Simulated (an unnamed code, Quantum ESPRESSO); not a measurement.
# Band offsets of the GaAs/ZnSe(110) superlattice, 5 + 5 layers, a = 5.63 Å, part 5 of 7

Wanted: the band alignment of the GaAs/ZnSe(110) superlattice, 5 + 5 layers, a = 5.63 Å.

Quantum ESPRESSO 7.5; plane-wave DFT, LDA, GBRV ultrasoft pseudopotentials; cross-check by the unnamed code with PAW datasets.

So far. Step 3 (SCF with pw.x of bulk GaAs): The run needed 9 iterations to bring the estimated error under 1e-07 Ry.

## Step 11: Ground state of the superlattice

The superlattice gives the step of the mean potential between the two crystals; (110) layers are neutral, so no field builds up.

System of this step: GaAs/ZnSe(110) superlattice, 5 + 5 layers, a = 5.63 Å. The cell holds 20 atoms: 5 Ga, 5 As, 5 Zn and 5 Se. Cell: a = 5.630 Å, b = 3.981 Å, c = 19.905 Å, α = 90.0°, β = 90.0°, γ = 90.0°. Regions: GaAs, 10 atoms (5 Ga and 5 As); ZnSe, 10 atoms (5 Zn and 5 Se). The structure's axis is c.

ab.in reads:

```
&control
  prefix = 'ab'
  outdir = './out'
  pseudo_dir = './pseudo'
  calculation = 'scf'
  tprnfor = .true.
/
&system
  ibrav = 0
  nat = 20
  ntyp = 4
  ecutwfc = 40
  ecutrho = 200
  occupations = 'smearing'
  smearing = 'fd'
  degauss = 0.002
/
&electrons
  conv_thr = 1e-07
  mixing_beta = 0.5
  electron_maxstep = 120
/
ATOMIC_SPECIES
  Ga  69.7230  ga_lda_v1.4.uspp.F.UPF
  As  74.9216  as_lda_v1.uspp.F.UPF
  Zn  65.3800  zn_lda_v1.uspp.F.UPF
  Se  78.9710  se_lda_v1.uspp.F.UPF
CELL_PARAMETERS angstrom
  5.63000000000000 0.00000000000000 0.00000000000000
  0.00000000000000 3.98101117810000 0.00000000000000
  0.00000000000000 0.00000000000000 19.90505589040000
ATOMIC_POSITIONS crystal
  Ga  0.000000000000 0.000000000000 0.000000000000
  As  0.250000000000 0.500000000000 0.000000000000
  Ga  0.500000000000 0.500000000000 0.100000000000
  As  0.750000000000 0.000000000000 0.100000000000
  Ga  0.000000000000 0.000000000000 0.200000000000
  As  0.250000000000 0.500000000000 0.200000000000
  Ga  0.500000000000 0.500000000000 0.300000000000
  As  0.750000000000 0.000000000000 0.300000000000
  Ga  0.000000000000 0.000000000000 0.400000000000
  As  0.250000000000 0.500000000000 0.400000000000
  Zn  0.500000000000 0.500000000000 0.500000000000
  Se  0.750000000000 0.000000000000 0.500000000000
  Zn  0.000000000000 0.000000000000 0.600000000000
  Se  0.250000000000 0.500000000000 0.600000000000
  Zn  0.500000000000 0.500000000000 0.700000000000
  Se  0.750000000000 0.000000000000 0.700000000000
  Zn  0.000000000000 0.000000000000 0.800000000000
  Se  0.250000000000 0.500000000000 0.800000000000
  Zn  0.500000000000 0.500000000000 0.900000000000
  Se  0.750000000000 0.000000000000 0.900000000000
K_POINTS automatic
  6 8 1 0 0 0
```

Command:

```sh
$ OMP_NUM_THREADS=1 mpirun -n 4 pw.x -nk 2 -in ab.in > ab.out
```

The log of the run:

```text
[banner, memory and clock lines left out]
Program PWSCF v.7.5 starts

          URL

     Message from routine setup:
     using ibrav=0 with symmetry is DISCOURAGED, use correct ibrav instead

     bravais-lattice index     =            0
     lattice parameter (alat)  =      10.6392  a.u.
     unit-cell volume          =    3010.6606 (a.u.)^3
     number of atoms/cell      =           20
     number of atomic types    =            4
     number of electrons       =       250.00
     number of Kohn-Sham states=          150
     kinetic-energy cutoff     =      40.0000  Ry
     charge density cutoff     =     200.0000  Ry
     scf convergence threshold =      1.0E-07
     mixing beta               =       0.5000
     number of iterations used =            8  plain     mixing
     Exchange-correlation= SLA  PZ   NOGX NOGC
                           (   1   1   0   0   0   0   0)

     celldm(1)=  10.639158  celldm(2)=   0.000000  celldm(3)=   0.000000
     celldm(4)=   0.000000  celldm(5)=   0.000000  celldm(6)=   0.000000

     crystal axes: (cart. coord. in units of alat)
               a(1) = (   1.000000   0.000000   0.000000 )
               a(2) = (   0.000000   0.707107   0.000000 )
               a(3) = (   0.000000   0.000000   3.535534 )

     reciprocal axes: (cart. coord. in units 2 pi/alat)
               b(1) = (  1.000000  0.000000  0.000000 )
               b(2) = (  0.000000  1.414214  0.000000 )
               b(3) = (  0.000000  0.000000  0.282843 )

     PseudoPot. # 1 for Ga read from file:
     ./pseudo/ga_lda_v1.4.uspp.F.UPF
     Pseudo is Ultrasoft + core correction, Zval = 19.0
     Generated by new atomic code, or converted to UPF format
     Using radial grid of  871 points,  6 beta functions with:
                l(1) =   0
                l(2) =   0
                l(3) =   1
                l(4) =   1
                l(5) =   2
                l(6) =   2
     Q(r) pseudized with  8 coefficients,  rinner =    1.250   1.250   1.250
                                                       1.250   1.250

     PseudoPot. # 2 for As read from file:
     ./pseudo/as_lda_v1.uspp.F.UPF
     Pseudo is Ultrasoft + core correction, Zval =  5.0
     Generated by new atomic code, or converted to UPF format
     Using radial grid of  875 points,  6 beta functions with:
                l(1) =   0
                l(2) =   0
                l(3) =   1
                l(4) =   1
                l(5) =   2
                l(6) =   2
     Q(r) pseudized with  8 coefficients,  rinner =    1.300   1.300   1.300
                                                       1.300   1.300

     PseudoPot. # 3 for Zn read from file:
     ./pseudo/zn_lda_v1.uspp.F.UPF
     Pseudo is Ultrasoft, Zval = 20.0
     Generated by new atomic code, or converted to UPF format
     Using radial grid of  943 points,  6 beta functions with:
                l(1) =   0
                l(2) =   0
                l(3) =   1
                l(4) =   1
                l(5) =   2
                l(6) =   2
     Q(r) pseudized with  8 coefficients,  rinner =    1.100   1.100   1.100
                                                       1.100   1.100

     PseudoPot. # 4 for Se read from file:
     ./pseudo/se_lda_v1.uspp.F.UPF
     Pseudo is Ultrasoft + core correction, Zval =  6.0
     Generated by new atomic code, or converted to UPF format
     Using radial grid of  877 points,  6 beta functions with:
                l(1) =   0
                l(2) =   0
                l(3) =   1
                l(4) =   1
                l(5) =   2
                l(6) =   2
     Q(r) pseudized with  8 coefficients,  rinner =    1.300   1.300   1.300
                                                       1.300   1.300

     atomic species   valence    mass     pseudopotential
     Ga               19.00    69.72300     Ga( 1.00)
     As                5.00    74.92160     As( 1.00)
     Zn               20.00    65.38000     Zn( 1.00)
     Se                6.00    78.97100     Se( 1.00)

      2 Sym. Ops. (no inversion) found

   Cartesian axes

     site n.     atom                  positions (alat units)
         1        Ga     tau(   1) = (   0.0000000   0.0000000   0.0000000  )
         2        As     tau(   2) = (   0.2500000   0.3535534   0.0000000  )
         3        Ga     tau(   3) = (   0.5000000   0.3535534   0.3535534  )
         4        As     tau(   4) = (   0.7500000   0.0000000   0.3535534  )
         5        Ga     tau(   5) = (   0.0000000   0.0000000   0.7071068  )
         6        As     tau(   6) = (   0.2500000   0.3535534   0.7071068  )
         7        Ga     tau(   7) = (   0.5000000   0.3535534   1.0606602  )
         8        As     tau(   8) = (   0.7500000   0.0000000   1.0606602  )
         9        Ga     tau(   9) = (   0.0000000   0.0000000   1.4142136  )
        10        As     tau(  10) = (   0.2500000   0.3535534   1.4142136  )
        11        Zn     tau(  11) = (   0.5000000   0.3535534   1.7677670  )
        12        Se     tau(  12) = (   0.7500000   0.0000000   1.7677670  )
        13        Zn     tau(  13) = (   0.0000000   0.0000000   2.1213203  )
        14        Se     tau(  14) = (   0.2500000   0.3535534   2.1213203  )
        15        Zn     tau(  15) = (   0.5000000   0.3535534   2.4748737  )
        16        Se     tau(  16) = (   0.7500000   0.0000000   2.4748737  )
        17        Zn     tau(  17) = (   0.0000000   0.0000000   2.8284271  )
        18        Se     tau(  18) = (   0.2500000   0.3535534   2.8284271  )
        19        Zn     tau(  19) = (   0.5000000   0.3535534   3.1819805  )
        20        Se     tau(  20) = (   0.7500000   0.0000000   3.1819805  )

     number of k points=    20  Fermi-Dirac smearing, width (Ry)=  0.0020
                       cart. coord. in units 2pi/alat
        k(    1) = (   0.0000000   0.0000000   0.0000000), wk =   0.0416667
        k(    2) = (   0.0000000   0.1767767   0.0000000), wk =   0.0833333
        k(    3) = (   0.0000000   0.3535534   0.0000000), wk =   0.0833333
        k(    4) = (   0.0000000   0.5303301   0.0000000), wk =   0.0833333
        k(    5) = (   0.0000000  -0.7071068   0.0000000), wk =   0.0416667
        k(    6) = (   0.1666667   0.0000000   0.0000000), wk =   0.0833333
        k(    7) = (   0.1666667   0.1767767   0.0000000), wk =   0.1666667
        k(    8) = (   0.1666667   0.3535534   0.0000000), wk =   0.1666667
        k(    9) = (   0.1666667   0.5303301   0.0000000), wk =   0.1666667
        k(   10) = (   0.1666667  -0.7071068   0.0000000), wk =   0.0833333
[...]
-86.7884 -86.7883 -86.7868 -86.7867 -72.8850 -72.8849 -72.8811 -72.8810
   -72.8804 -72.8803 -72.8351 -72.8323 -72.8319 -72.7739 -72.7736 -72.7689
   -72.7686 -72.7532 -72.7529  -7.9529  -7.9529  -7.8705  -7.8688  -7.8143
    -7.8138  -7.7893  -7.7654  -7.7642  -7.7595  -7.7535  -7.7528  -7.7350
    -7.7082  -7.6889  -7.6859  -7.6678  -7.6657  -7.6600  -7.6573  -7.6396
    -7.6057  -7.6001  -7.5991  -7.5963  -6.6413  -6.5675  -6.5243  -6.4134
    -6.3660  -4.5113  -4.5064  -4.1627  -4.0882  -3.8836  -0.4054  -0.3855
    -0.3654  -0.3572  -0.3516  -0.3414  -0.3330  -0.3154  -0.2818  -0.2587
    -0.2533  -0.2446  -0.1657  -0.1500  -0.0936  -0.0838  -0.0582  -0.0527
    -0.0428  -0.0378  -0.0116   0.0077   0.0212   0.0331   0.0376   0.7330
     0.8284   0.9593   1.1971   2.0506   2.1387   2.2318   2.3541   2.7826
     2.8524   4.2001   4.2413   4.4195   4.4710   4.5396   4.6077   4.7628
     4.7877   4.9976   5.0045   5.1206   5.2715   5.3226   5.4173   5.5686
     5.7246   5.8753   5.9636   6.0235   6.0339   9.0726   9.1019   9.3178
     9.3481   9.5877   9.8428   9.9854  10.1782  10.2568  10.3209  10.5220
    10.6495  11.1512  11.4193  11.4433  11.4959  11.6564  11.7470  12.0131
    12.0166  12.3490  12.3856  12.5246  12.5721  12.6417

          k =-0.5000 0.3536 0.0000 ( 12884 PWs)   bands (ev):

  -118.2506-118.2505-118.2014-118.1365-118.1362 -86.9653 -86.9653 -86.9390
   -86.9389 -86.9327 -86.9326 -86.8465 -86.8449 -86.8420 -86.7885 -86.7885
   -86.7884 -86.7883 -86.7868 -86.7867 -72.8850 -72.8849 -72.8811 -72.8810
   -72.8804 -72.8803 -72.8351 -72.8323 -72.8319 -72.7739 -72.7737 -72.7689
   -72.7686 -72.7532 -72.7529  -7.9427  -7.9425  -7.8699  -7.8685  -7.8313
    -7.8312  -7.7962  -7.7653  -7.7610  -7.7582  -7.7578  -7.7517  -7.7338
    -7.6982  -7.6838  -7.6787  -7.6689  -7.6654  -7.6643  -7.6556  -7.6401
    -7.6051  -7.6018  -7.5996  -7.5976  -6.5341  -6.4637  -6.4157  -6.3124
    -6.2632  -4.2483  -4.2381  -3.8980  -3.8324  -3.6240  -0.3648  -0.3583
    -0.3423  -0.3421  -0.3274  -0.3153  -0.3068  -0.2814  -0.2590  -0.2223
    -0.2063  -0.1912  -0.1391  -0.1331  -0.0968  -0.0710  -0.0709  -0.0462
    -0.0391  -0.0119   0.0002   0.0085   0.0110   0.0431   0.0704   0.7741
     0.9030   1.0331   1.3322   1.5963   1.7263   1.8147   2.0149   2.0566
     2.0875   3.5395   3.5617   3.6235   3.6994   3.7511   3.8166   3.9808
     4.0514   4.8831   4.9497   5.0429   5.0576   5.1024   5.1954   5.4008
     5.6635   5.7004   5.8150   5.9975   6.0454   9.1764   9.5516   9.7008
     9.9163   9.9448  10.0146  10.2197  10.3008  10.3067  10.3644  11.4357
    11.5188  11.6762  11.6776  11.8655  11.9385  12.0978  12.2271  12.3481
    12.4635  12.6116  12.6893  12.8126  12.8521  12.9651

          k =-0.5000 0.5303 0.0000 ( 12806 PWs)   bands (ev):

  -118.2506-118.2505-118.2014-118.1365-118.1362 -86.9653 -86.9652 -86.9389
   -86.9388 -86.9326 -86.9325 -86.8464 -86.8449 -86.8418 -86.7884 -86.7884
   -86.7883 -86.7883 -86.7867 -86.7866 -72.8850 -72.8849 -72.8811 -72.8810
   -72.8805 -72.8804 -72.8352 -72.8323 -72.8319 -72.7740 -72.7737 -72.7689
   -72.7686 -72.7532 -72.7529  -7.9324  -7.9320  -7.8720  -7.8716  -7.8457
    -7.8441  -7.8069  -7.7661  -7.7616  -7.7615  -7.7590  -7.7464  -7.7301
    -7.6906  -7.6816  -7.6739  -7.6736  -7.6664  -7.6592  -7.6523  -7.6370
    -7.6099  -7.6026  -7.5972  -7.5954  -6.4197  -6.3531  -6.3005  -6.2056
    -6.1545  -3.9280  -3.9101  -3.5736  -3.5202  -3.3055  -0.3611  -0.3476
    -0.3284  -0.3219  -0.3103  -0.3063  -0.2978  -0.2625  -0.1455  -0.1363
    -0.1301  -0.1273  -0.0963  -0.0892  -0.0801  -0.0769  -0.0451  -0.0210
    -0.0156   0.0045   0.0057   0.0401   0.0417   0.0862   0.1426   0.6113
     0.6941   0.7860   0.7914   0.8174   1.3290   1.3704   1.4175   1.4866
     1.5467   3.0516   3.0944   3.2562   3.3062   3.6597   3.8837   4.0673
     4.1657   4.3702   4.4030   4.5161   4.6614   5.2002   5.2147   5.2558
     5.4050   5.6662   5.7325   5.7905   6.0461   8.4721   8.8544   9.5678
     9.8173   9.9282   9.9642  10.6182  10.7266  10.7979  10.8065  11.7023
    11.7152  11.7738  11.8179  11.9002  11.9613  12.1187  12.1412  12.1482
    12.3012  12.4356  12.4977  12.6143  12.6470  12.7980

          k =-0.5000-0.7071 0.0000 ( 12720 PWs)   bands (ev):

  -118.2506-118.2505-118.2014-118.1365-118.1362 -86.9652 -86.9652 -86.9388
   -86.9387 -86.9324 -86.9323 -86.8463 -86.8449 -86.8417 -86.7884 -86.7883
   -86.7882 -86.7881 -86.7866 -86.7865 -72.8850 -72.8849 -72.8811 -72.8810
   -72.8805 -72.8804 -72.8352 -72.8323 -72.8319 -72.7740 -72.7737 -72.7689
   -72.7686 -72.7532 -72.7529  -7.9279  -7.9274  -7.8746  -7.8744  -7.8504
    -7.8481  -7.8118  -7.7665  -7.7633  -7.7630  -7.7588  -7.7440  -7.7283
    -7.6880  -7.6802  -7.6774  -7.6726  -7.6651  -7.6570  -7.6503  -7.6351
    -7.6119  -7.6039  -7.5950  -7.5942  -6.3700  -6.3051  -6.2505  -6.1594
    -6.1075  -3.7690  -3.7468  -3.4115  -3.3652  -3.1464  -0.3635  -0.3403
    -0.3260  -0.3222  -0.3014  -0.3002  -0.2999  -0.2495  -0.1464  -0.1009
    -0.0978  -0.0945  -0.0806  -0.0617  -0.0577  -0.0560  -0.0312  -0.0270
     0.0189   0.0269   0.0673   0.0884   0.1346   0.1397   0.2066   0.3917
     0.4309   0.4654   0.4744   0.5654   0.9528   1.0247   1.2113   1.2824
     1.4620   3.0509   3.1917   3.2944   3.4481   3.6543   4.0235   4.0305
     4.0661   4.0848   4.1577   4.3038   4.6377   5.0152   5.0599   5.1200
     5.3683   5.5039   5.7405   5.9198   6.0874   8.0719   8.5064   9.5782
     9.7686   9.9993  10.0150  11.0813  11.1697  11.2456  11.3230  11.3237
    11.3280  11.4664  11.5162  11.7076  11.7821  11.8340  11.9647  12.0796
    12.1505  12.1800  12.3507  12.7185  12.8613  12.9063

     the Fermi energy is     7.2578 ev

!    total energy              =   -4796.72441854 Ry
     estimated scf accuracy    <       0.00000002 Ry
     smearing contrib. (-TS)   =      -0.00000159 Ry
     internal energy E=F+TS    =   -4796.72441695 Ry

     The total energy is F=E-TS. E is the sum of the following terms:
     one-electron contribution =   -4393.50963991 Ry
     hartree contribution      =    2265.93400615 Ry
     xc contribution           =    -748.78742875 Ry
     ewald contribution        =   -1920.36135445 Ry

     convergence has been achieved in  35 iterations

     Forces acting on atoms (cartesian axes, Ry/au):

     atom    1 type  1   force =     0.01343532    0.00000000    0.01442800
     atom    2 type  2   force =     0.00077763    0.00000000   -0.01562878
     atom    3 type  1   force =    -0.00529153    0.00000000    0.00102533
     atom    4 type  2   force =    -0.00626110    0.00000000   -0.00405245
     atom    5 type  1   force =     0.00518535    0.00000000   -0.00003866
     atom    6 type  2   force =     0.00084282    0.00000000    0.00001513
     atom    7 type  1   force =    -0.00533491    0.00000000   -0.00115732
     atom    8 type  2   force =    -0.00626353    0.00000000    0.00408034
     atom    9 type  1   force =     0.01337469    0.00000000   -0.01455083
     atom   10 type  2   force =     0.00077865    0.00000000    0.01565473
     atom   11 type  3   force =    -0.01191921    0.00000000   -0.01126708
     atom   12 type  4   force =     0.00151463    0.00000000    0.01137660
     atom   13 type  3   force =     0.00368972    0.00000000    0.00094768
     atom   14 type  4   force =     0.00269983    0.00000000    0.00356736
     atom   15 type  3   force =    -0.00289023    0.00000000    0.00003043
     atom   16 type  4   force =    -0.00032897    0.00000000    0.00001283
     atom   17 type  3   force =     0.00369749    0.00000000   -0.00090669
     atom   18 type  4   force =     0.00270002    0.00000000   -0.00354160
     atom   19 type  3   force =    -0.01192292    0.00000000    0.01135689
     atom   20 type  4   force =     0.00151624    0.00000000   -0.01135189

     Total force =     0.048458     Total SCF correction =     0.000614

     XML data file, charge density, pseudopotentials, collected wavefunctions

```

This step gave:

| Property | Result |
| --- | --- |
| free energy | -65262.7604 eV |
| Fermi energy | 7.258 eV |

The run needed 35 iterations to bring the estimated error under 1e-07 Ry; the largest force on any atom, held or free, is 0.51 eV/Å.

## Step 12: Potential by pp.x of the superlattice

ab.pot.in reads:

```
&inputpp
  prefix = 'ab'
  outdir = './out'
  filplot = 'ab.pot.dat'
  plot_num = 11
/
```

Command:

```sh
$ OMP_NUM_THREADS=1 mpirun -n 4 pp.x -in ab.pot.in > ab.pot.out
```

The log of the run:

```text
[banner, memory and clock lines left out]
Program POST-PROC v.7.5 starts

          URL

     ./out/ab.save/

     IMPORTANT: XC functional enforced from input :
     Exchange-correlation= PZ
                           (   1   1   0   0   0   0   0)
     Any further DFT definition will be discarded
     Please, verify this is what you really want

     Calling punch_plot, plot_num =  11
     Writing data to file  ab.pot.dat
     Message from routine chdens:
     namelist plot not found or invalid, exiting
```

Electrostatic potential energy in the ca plane at fractional y = 0.000, with atoms of Ga and As and Se and Zn within 0.2 Å of it. With pseudopotentials it is smooth inside the atoms' cores, unlike the true potential.

Ten even steps from '0' (-61 eV) to '9' (24 eV), each cell a mean:
```
66666652003666666520036666665211467666652114
66666665335666666653356543466544566334665345
66999666666669996666666300156666663000566666
67999767777679996677776200046777761000467777
66998577777669996777776300157777763001577777
76666677777766666777777643567777776435677777
77666777777776677777777766777777777667777777
77777777777777777777777777777777777777777777
77777777777777777777777777777777777777777777
77777777777777777777777777777777777777777777
77777777777777777777777777777777777777777777
77777777667777777776677777777777777777777777
77777766556777777665567777777655677777776556
67777763114677777631146777776322467777763224
67777751002677776510026777775200367777752013
```
Columns run along c (16.0 Å, from fractional 0.05 to 0.85 of the cell; values clipped at the 3rd and 97th percentile), rows up along a (5.6 Å). Atoms in or near the plane, at fractional coordinates: As at (0.10, 0.75), Ga at (0.20, 0.00), As at (0.30, 0.75), Ga at (0.40, 0.00), Se at (0.50, 0.75), Zn at (0.60, 0.00), Se at (0.70, 0.75), Zn at (0.80, 0.00).

## Step 13: Planar and running averages of the superlattice

ab.avg.in reads:

```
1
ab.pot.dat
1.0
200
3
7.5230208256
```

Command:

```sh
$ OMP_NUM_THREADS=1 average.x < ab.avg.in > ab.avg.out
```

The log of the run:

```text
[banner, memory and clock lines left out]
Program AVERAGE v.7.5 starts

          URL

     Reading header from file  ab.pot.dat
     Reading data from file  ab.pot.dat
     Output written to file avg.dat

[...]
```

Read from the output:

* average.x's running mean in the GaAs layers, on the run's own zero: 9.653 eV
* slope of the running mean in the GaAs layers: 3.28e-4 eV/Å
* mean potential by an exact Fourier window in the GaAs layers, on the run's own zero: 9.653 eV
* average.x's running mean in the ZnSe layers, on the run's own zero: 2.816 eV
* slope of the running mean in the ZnSe layers: -3.93e-4 eV/Å
* mean potential by an exact Fourier window in the ZnSe layers, on the run's own zero: 2.816 eV

Electrostatic potential energy of an electron; zero at the Fermi level; window 3.9810 Å. Table of potential energy, running mean by z:

| z (Å) | potential energy, running mean (eV) |
| --- | --- |
| 0.0 | 0.700 |
| 0.5 | 2.35 |
| 1.0 | 2.42 |
| 1.5 | 2.41 |
| 2.0 | 2.40 |
| 2.5 | 2.40 |
| 3.0 | 2.39 |
| 3.5 | 2.39 |
| 4.0 | 2.39 |
| 4.5 | 2.39 |
| 5.0 | 2.40 |
| 5.5 | 2.40 |
| 6.0 | 2.40 |
| 6.5 | 2.41 |
| 7.0 | 2.42 |
| 7.5 | 2.30 |
| 8.0 | 0.522 |
| 8.5 | -0.982 |
| 9.0 | -1.02 |
| 9.5 | -1.15 |
| 10.0 | -2.96 |
| 10.5 | -4.43 |
| 11.0 | -4.46 |
| 11.5 | -4.45 |
| 12.0 | -4.45 |
| 12.5 | -4.45 |
| 13.0 | -4.44 |
| 13.5 | -4.44 |
| 14.0 | -4.43 |
| 14.5 | -4.44 |
| 15.0 | -4.44 |
| 15.5 | -4.45 |
| 16.0 | -4.45 |
| 16.5 | -4.45 |
| 17.0 | -4.47 |
| 17.5 | -4.27 |
| 18.0 | -2.34 |
| 18.5 | -1.02 |
| 19.0 | -1.03 |
| 19.5 | -0.812 |

[end of part 5 of 7]

[Logs are printed without paths, hosts, clocks, repeated set-up lines and the standing remarks that a program may print on its own settings, such as how far it seeks lower states.]

[Hosts, paths, dates, database ids (printed as entryN), source tags and the programs' standing remarks are cut or masked in the printed files.]

[Maps of the electrostatic potential energy from the unnamed code leave out the sawtooth potential of an applied field or a dipole correction, so their vacuum need not be flat; planar profiles and work functions include it.]
